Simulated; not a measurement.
**Al(110) / 2 × (2 Ir(110), 2 Al(110)) / Al(110): do interface resistances add?**

Do coherent reflections add up in Al(110) / 2 × (2 Ir(110), 2 Al(110)) / Al(110)?

Main program and level: unnamed code; plane-wave DFT, PBE, PAW files; ballistic transport by layer matching (Landauer), zero bias, in the first sound run; inputs show where later runs differ.

Most raw output is cut from this account.

## Step 1: Starting point

The cell holds 18 atoms: 14 Al and 4 Ir. Cell: a = 2.862 Å, b = 4.048 Å, c = 24.921 Å, α = 90.0°, β = 90.0°, γ = 90.0°. It derives from Al and Ir. Regions: lead, 12 atoms (12 Al); films, 6 atoms (4 Ir and 2 Al). The structure is stacked along c, and the current runs across the ab planes.

## Step 2: With 2 films

The film is laid into the lead at the lead's in-plane lattice, and the cell closes on the lead's own image. The mesh across the current, 26×18, is finer than the density's, because channels open and close sharply across the zone. Energies from -1 to 1 eV in steps of 0.036 eV cover the slope of the Fermi function at 300 K, so the program can form a conductance.

The input, input.yaml:

```yaml
crystal:
  lattice:
    - [2.862347037, 0.0, 0.0]
    - [0.0, 4.04797, 0.0]
    - [0.0, 0.0, 24.9210461739]
  atoms:
    - { symbol: Al, position: [0.0, 0.0, 0.0287141541] }
    - { symbol: Al, position: [0.5, 0.5, 0.0861424622] }
    - { symbol: Al, position: [0.0, 0.0, 0.1435707703] }
    - { symbol: Al, position: [0.5, 0.5, 0.2009990784] }
    - { symbol: Al, position: [0.0, 0.0, 0.2584273866] }
    - { symbol: Al, position: [0.5, 0.5, 0.3158556947] }
    - { symbol: Ir, position: [0.0, 0.0, 0.3690703095] }
    - { symbol: Ir, position: [0.5, 0.5, 0.4180712311] }
    - { symbol: Al, position: [0.0, 0.0, 0.4712858459] }
    - { symbol: Al, position: [0.5, 0.5, 0.5287141541] }
    - { symbol: Ir, position: [0.0, 0.0, 0.5819287689] }
    - { symbol: Ir, position: [0.5, 0.5, 0.6309296905] }
    - { symbol: Al, position: [0.0, 0.0, 0.6841443053] }
    - { symbol: Al, position: [0.5, 0.5, 0.7415726134] }
    - { symbol: Al, position: [0.0, 0.0, 0.7990009216] }
    - { symbol: Al, position: [0.5, 0.5, 0.8564292297] }
    - { symbol: Al, position: [0.0, 0.0, 0.9138575378] }
    - { symbol: Al, position: [0.5, 0.5, 0.9712858459] }
kpoints:
  mp_grid: { grid: [13, 9, 1] }
hamiltonian:
  xc: pbe
scf:
  occupations: { method: fermi_dirac, width: 0.1 }
output:
  transmission: { leads: [[0, 1]], kmesh: [26, 18], e_range: [-1.0, 1.0], de: 0.036 }
  write_potential: true
  write_density: true
  volumetric_format: npy
  elf: true
```

Command:

```sh
dft run input.yaml --threads 4 --pin off --max-ram 8192MiB --backend cpu --events-out ev --progress --plain --runs-dir out
```

Wall time 8.6 min (4 threads of Arm Neoverse V1, shared host); peak memory 1.1 GiB.

This step gave:

| Quantity | Value |
| --- | --- |
| free energy | -55269.5863 eV |
| energy at zero smearing | -55269.4402 eV |
| Fermi energy | 11.17 eV |
| cell area | 11.59 Å² |
| step of the lead's potential | 10.8 meV |
| ballistic conductance of the lead | 1.44e15 S/m² |
| estimated errors of the lead's conductance | 0, 7.1, 1.2 % (band edges, k-mesh, distance from neutral) |
| lead conductance per cell | 2.151 G₀ |
| conductance of the junction | 2.86e14 S/m² |
| junction conductance per cell | 0.4279 G₀ |
| estimated errors of the junction's conductance | 0.5, 0, 10.4, 7.7, 1 % (energy step, band edges, k-mesh, leads' steps, distance from neutral) |
| area resistance that the stack adds (contact term taken off, spin by spin) | 2.800 fΩ m² |

Per spin. Table of transmission, zone mean by energy, zero at the Fermi level:

```tsv
energy (eV)	transmission, zone mean
-1.000	0.836
-0.964	0.852
-0.892	0.842
-0.820	0.827
-0.712	0.735
-0.640	0.708
-0.532	0.661
-0.424	0.608
-0.352	0.541
-0.244	0.506
-0.136	0.457
-0.064	0.434
0.008	0.427
0.044	0.425
0.116	0.430
0.224	0.494
0.332	0.547
0.404	0.543
0.512	0.585
0.620	0.588
0.692	0.601
0.800	0.623
0.872	0.636
0.980	0.677
```

Per spin. The open channels, zone mean, lead by energy, zero at the Fermi level:

```tsv
energy (eV)	open channels, zone mean, lead
-1.000	2.04
-0.928	2.08
-0.856	2.10
-0.784	2.09
-0.712	2.10
-0.676	2.11
-0.604	2.10
-0.532	2.08
-0.460	2.07
-0.388	2.07
-0.316	2.06
-0.244	2.07
-0.172	2.04
-0.100	2.04
-0.028	2.13
0.008	2.19
0.080	2.16
0.152	2.24
0.224	2.25
0.296	2.38
0.368	2.38
0.440	2.37
0.512	2.35
0.584	2.31
0.656	2.30
0.692	2.33
0.764	2.39
0.836	2.39
0.908	2.49
0.980	2.43
```

Transmission over k1 and k2. At 0.0080 eV from the Fermi level.

Ten even steps from '_' (0.00) to '@' (1.69):
```
________..........______......______..........______
__..____..::--::..____::++++++::____..::--::..____..
##--::____..::..____::++++++++++::____..::..____::--
@@**++..________::--==++++++++++==--::________..++**
@@@@==....____--======++++**++++======--____....==@@
++==::____..____========**##**========____..____::==
________..--____========**@@**========____--..______
________--::____==______@@@@@@______==____::--______
________++++__++++++====%%%%%%====++++++__++++______
________--::____==______@@@@@@______==____::--______
________..--____========**@@**========____--..______
++==::____..____========**##**========____..____::==
@@@@==....____--======++++**++++======--____....==@@
@@**++..________::--==++++++++++==--::________..++**
##--::____..::..____::++++++++++::____..::..____::--
__..____..::--::..____::++++++::____..::--::..____..
________..........______......______..........______
____________________________________________________
```
Columns: k1 (b1) from -0.5 to 0.462; rows upwards: k2 (b2) from -0.5 to 0.444.

Open channels over k1 and k2. At 0.0080 eV from the Fermi level.

Ten even steps from '0' (0.00) to '9' (4.00):
```
00055975555555555555795500
09555275555555555555725559
99992225555555555555222999
95977227555555555557227795
99977227555555555557227799
97277722555555555552277727
57727722555777775552277277
55772725722277722275272775
55577755777777777775577755
55772725722277722275272775
57727722555777775552277277
97277722555555555552277727
99977227555555555557227799
95977227555555555557227795
99992225555555555555222999
09555275555555555555725559
00055975555555555555795500
00009955555555555555599000
```
Columns: k1 (b1) from -0.5 to 0.462; rows upwards: k2 (b2) from -0.5 to 0.444.

Valence density in the ca plane at fractional y = 0.000, with atoms of Al and Ir within 0.2 Å of it. It is the smooth field of the valence electrons, not physical close to the nuclei.

Ten steps, logarithmic in the rise over the least value, from '0' (0.1 e/Å³) to '9' (8.9 e/Å³), each cell a mean:
```
00112121001211210012237999743200012358998632
11111111111111111111235787532211112236887432
22111111221111112111123454321111111123454321
12111111221111112111112333211111111112332211
22111111221111112111112333211111111123333211
11111111111111121111124666422211111235665322
00111111001111210012236898642210012247998532
00012221001222210012247999743200012358999632
```
Columns run along c (16.0 Å, from fractional 0.02 to 0.66 of the cell), rows up along a (2.9 Å). Atoms in or near the plane, at fractional coordinates: Al at (0.03, 0.00), Al at (0.14, 0.00), Al at (0.26, 0.00), Ir at (0.37, 0.00), Al at (0.47, 0.00), Ir at (0.58, 0.00).

ELF in the ca plane at fractional y = 0.000, with atoms of Al and Ir within 0.2 Å of it. It is the smooth field of the valence electrons, not physical close to the nuclei.

Values, 5 rows by 16 columns, each cell a mean:
```
0.11 0.51 0.38 0.14 0.53 0.34 0.18 0.43 0.58 0.55 0.38 0.06 0.46 0.49 0.61 0.43
0.53 0.38 0.44 0.53 0.35 0.51 0.45 0.29 0.33 0.30 0.30 0.36 0.33 0.31 0.33 0.27
0.58 0.30 0.39 0.57 0.26 0.48 0.47 0.22 0.31 0.26 0.23 0.41 0.24 0.29 0.29 0.20
0.39 0.44 0.44 0.41 0.41 0.47 0.36 0.34 0.43 0.39 0.34 0.26 0.39 0.37 0.45 0.33
0.11 0.53 0.36 0.14 0.57 0.30 0.18 0.45 0.56 0.55 0.39 0.06 0.48 0.51 0.57 0.45
```
Columns run along c (16.0 Å, from fractional 0.02 to 0.66 of the cell), rows up along a (2.9 Å). Atoms in or near the plane, at fractional coordinates: Al at (0.03, 0.00), Al at (0.14, 0.00), Al at (0.26, 0.00), Ir at (0.37, 0.00), Al at (0.47, 0.00), Ir at (0.58, 0.00).

Electrostatic potential energy in the ca plane at fractional y = 0.000, with atoms of Al and Ir within 0.2 Å of it. With pseudopotentials it is smooth inside the atoms' cores, unlike the true potential.

Ten even steps from '0' (-55 eV) to '9' (14 eV), each cell a mean:
```
88779987887899878878984000488778778973001688
77789987777899877778997323799877789986324899
88899999888999988899999878999988899998778999
99999999999999999999999999999999999999999999
99999999999999999999999989999998999999889999
77899998778999987789998645899877789997546899
77789987777899877778995101589777779984002698
88779977887799778878983000388778878972000588
```
Columns run along c (16.0 Å, from fractional 0.02 to 0.66 of the cell; values clipped at the 3rd and 97th percentile), rows up along a (2.9 Å). Atoms in or near the plane, at fractional coordinates: Al at (0.03, 0.00), Al at (0.14, 0.00), Al at (0.26, 0.00), Ir at (0.37, 0.00), Al at (0.47, 0.00), Ir at (0.58, 0.00).

The lead's potential steps by 11 meV from period to period, small in itself. The program estimates the junction's conductance to 10 % from the k-mesh, 1 % from the leads' distance from neutral and 7.7 % from their steps.

By hand: 1/G − 1/G_lead = 1/0.2862 − 1/1.439 = 2.80 fΩ m² with G in 10¹⁵ S/m².

## Step 3: With 3 films, bilayers 3

The stack now holds 3 films; the k-mesh follows the cell, and the energies span -0.27 to 0.27 eV.

System of this step: Al(110) / 3 × (2 Ir(110), 2 Al(110)) / Al(110). The cell holds 22 atoms: 16 Al and 6 Ir. Its edges and angles: a = 2.862 Å, b = 4.048 Å, c = 30.226 Å, α = 90.0°, β = 90.0°, γ = 90.0°. It derives from Al and Ir. Regions: lead, 12 atoms (12 Al); films, 10 atoms (6 Ir and 4 Al). The structure is stacked along c, and the current runs across the ab planes.

The input, input.yaml:

```yaml
crystal:
  lattice:
    - [2.862347037, 0.0, 0.0]
    - [0.0, 4.04797, 0.0]
    - [0.0, 0.0, 30.2257016683]
  atoms:
    - { symbol: Al, position: [0.0, 0.0, 0.0236747774] }
    - { symbol: Al, position: [0.5, 0.5, 0.0710243323] }
    - { symbol: Al, position: [0.0, 0.0, 0.1183738871] }
    - { symbol: Al, position: [0.5, 0.5, 0.1657234419] }
    - { symbol: Al, position: [0.0, 0.0, 0.2130729968] }
    - { symbol: Al, position: [0.5, 0.5, 0.2604225516] }
    - { symbol: Ir, position: [0.0, 0.0, 0.3042979226] }
    - { symbol: Ir, position: [0.5, 0.5, 0.3446991097] }
    - { symbol: Al, position: [0.0, 0.0, 0.3885744806] }
    - { symbol: Al, position: [0.5, 0.5, 0.4359240355] }
    - { symbol: Ir, position: [0.0, 0.0, 0.4797994064] }
    - { symbol: Ir, position: [0.5, 0.5, 0.5202005936] }
    - { symbol: Al, position: [0.0, 0.0, 0.5640759645] }
    - { symbol: Al, position: [0.5, 0.5, 0.6114255194] }
    - { symbol: Ir, position: [0.0, 0.0, 0.6553008903] }
    - { symbol: Ir, position: [0.5, 0.5, 0.6957020774] }
    - { symbol: Al, position: [0.0, 0.0, 0.7395774484] }
    - { symbol: Al, position: [0.5, 0.5, 0.7869270032] }
    - { symbol: Al, position: [0.0, 0.0, 0.8342765581] }
    - { symbol: Al, position: [0.5, 0.5, 0.8816261129] }
    - { symbol: Al, position: [0.0, 0.0, 0.9289756677] }
    - { symbol: Al, position: [0.5, 0.5, 0.9763252226] }
kpoints:
  mp_grid: { grid: [13, 9, 1] }
hamiltonian:
  xc: pbe
scf:
  occupations: { method: fermi_dirac, width: 0.1 }
output:
  transmission:
    leads: [[0, 1]]
    kmesh: [26, 18]
    e_range: [-0.27, 0.27]
    de: 0.036
  write_potential: true
  write_density: true
  volumetric_format: npy
```

Wall time 5.3 min (4 threads); peak memory 1.5 GiB; 20 min of CPU time.

This step gave:

```
free energy                                                                : -80216.9808 eV
energy at zero smearing                                                    : -80216.8052 eV
Fermi energy                                                               : 11.95 eV
step of the lead's potential                                               : 11.4 meV
estimated errors of the lead's conductance                                 : 0, 7, 0.8 % (band edges, k-mesh, distance from neutral)
lead conductance per cell                                                  : 2.158 G₀
conductance of the junction                                                : 2.52e14 S/m²
junction conductance per cell                                              : 0.3773 G₀
estimated errors of the junction's conductance                             : 0.3, 0, 13.8, 10.4, 2.6 % (energy step, band edges, k-mesh, leads' steps, distance from neutral)
area resistance that the stack adds (contact term taken off, spin by spin) : 3.271 fΩ m²
```

Per spin. The transmission, zone mean by energy, zero at the Fermi level:

```tsv
energy (eV)	transmission, zone mean
-0.270	0.383
-0.234	0.379
-0.198	0.372
-0.162	0.336
-0.126	0.327
-0.090	0.326
-0.054	0.347
-0.018	0.384
0.018	0.389
0.054	0.391
0.090	0.386
0.126	0.379
0.162	0.399
0.198	0.417
0.234	0.432
0.270	0.471
```

The conductance of the junction is 2.5e14 S/m², 12 % under the 2.9e14 S/m² of the last finished run, within the error estimates, leads' steps apart, of 10 and 14 %.

## Step 4: With 4 films, bilayers 4

The stack now holds 4 films; the k-mesh follows the cell, and the energies span -0.27 to 0.27 eV.

System of this step: Al(110) / 4 × (2 Ir(110), 2 Al(110)) / Al(110). The cell holds 26 atoms: 18 Al and 8 Ir. Cell: a = 2.862 Å, b = 4.048 Å, c = 35.530 Å, α = 90.0°, β = 90.0°, γ = 90.0°. It derives from Al and Ir. Regions: lead, 12 atoms (12 Al); films, 14 atoms (8 Ir and 6 Al). The structure is stacked along c, and the current runs across the ab planes.

The input, input.yaml:

```yaml
crystal:
  lattice:
    - [2.862347037, 0.0, 0.0]
    - [0.0, 4.04797, 0.0]
    - [0.0, 0.0, 35.5303571627]
  atoms:
    - { symbol: Al, position: [0.0, 0.0, 0.020140151] }
    - { symbol: Al, position: [0.5, 0.5, 0.0604204531] }
    - { symbol: Al, position: [0.0, 0.0, 0.1007007551] }
    - { symbol: Al, position: [0.5, 0.5, 0.1409810572] }
    - { symbol: Al, position: [0.0, 0.0, 0.1812613592] }
    - { symbol: Al, position: [0.5, 0.5, 0.2215416613] }
    - { symbol: Ir, position: [0.0, 0.0, 0.2588664725] }
    - { symbol: Ir, position: [0.5, 0.5, 0.2932357929] }
[... 14 atom lines left out ...]
    - { symbol: Al, position: [0.0, 0.0, 0.8590189428] }
    - { symbol: Al, position: [0.5, 0.5, 0.8992992449] }
    - { symbol: Al, position: [0.0, 0.0, 0.9395795469] }
    - { symbol: Al, position: [0.5, 0.5, 0.979859849] }
kpoints:
  mp_grid: { grid: [13, 9, 1] }
hamiltonian:
  xc: pbe
scf:
  occupations: { method: fermi_dirac, width: 0.1 }
output:
  transmission:
    leads: [[0, 1]]
    kmesh: [26, 18]
    e_range: [-0.27, 0.27]
    de: 0.036
  write_potential: true
  write_density: true
  volumetric_format: npy
```

The job ended after 7.3 min (4 threads; peak memory 2 GiB; 25 min of CPU time).

This step gave:

| Item | Value |
| --- | --- |
| free energy | -105164.3387 eV |
| energy at zero smearing | -105164.1328 eV |
| Fermi energy | 12.51 eV |
| step of the lead's potential | 12.1 meV |
| ballistic conductance of the lead | 1.45e15 S/m² |
| estimated errors of the lead's conductance | 0, 7, 0.5 % (band edges, k-mesh, distance from neutral) |
| lead conductance per cell | 2.166 G₀ |
| conductance of the junction | 2.40e14 S/m² |
| junction conductance per cell | 0.3592 G₀ |
| estimated errors of the junction's conductance | 0.3, 0.1, 12.8, 17.9, 2.6 % (energy step, band edges, k-mesh, leads' steps, distance from neutral) |
| area resistance that the stack adds (contact term taken off, spin by spin) | 3.473 fΩ m² |

Per spin. Table of transmission, zone mean by energy, zero at the Fermi level:

```tsv
energy (eV)	transmission, zone mean
-0.270	0.322
-0.234	0.317
-0.198	0.316
-0.162	0.313
-0.126	0.337
-0.090	0.339
-0.054	0.329
-0.018	0.361
0.018	0.364
0.054	0.382
0.090	0.369
0.126	0.373
0.162	0.403
0.198	0.404
0.234	0.454
0.270	0.511
```

The conductance of the junction is 2.4e14 S/m², 4.8 % under the 2.5e14 S/m² of the last finished run, within the error estimates, leads' steps apart, of 14 and 13 %. The estimate from the leads' steps, 18 %, is larger still.

(Part 1 of 2 ends here.)

[Logs are printed without paths, hosts, clocks, repeated set-up lines and the standing remarks that a program may print on its own settings, such as how far it seeks lower states.]

[Hosts, paths, dates, database ids (printed as entryN), source tags and the programs' standing remarks are cut or masked in the printed files.]
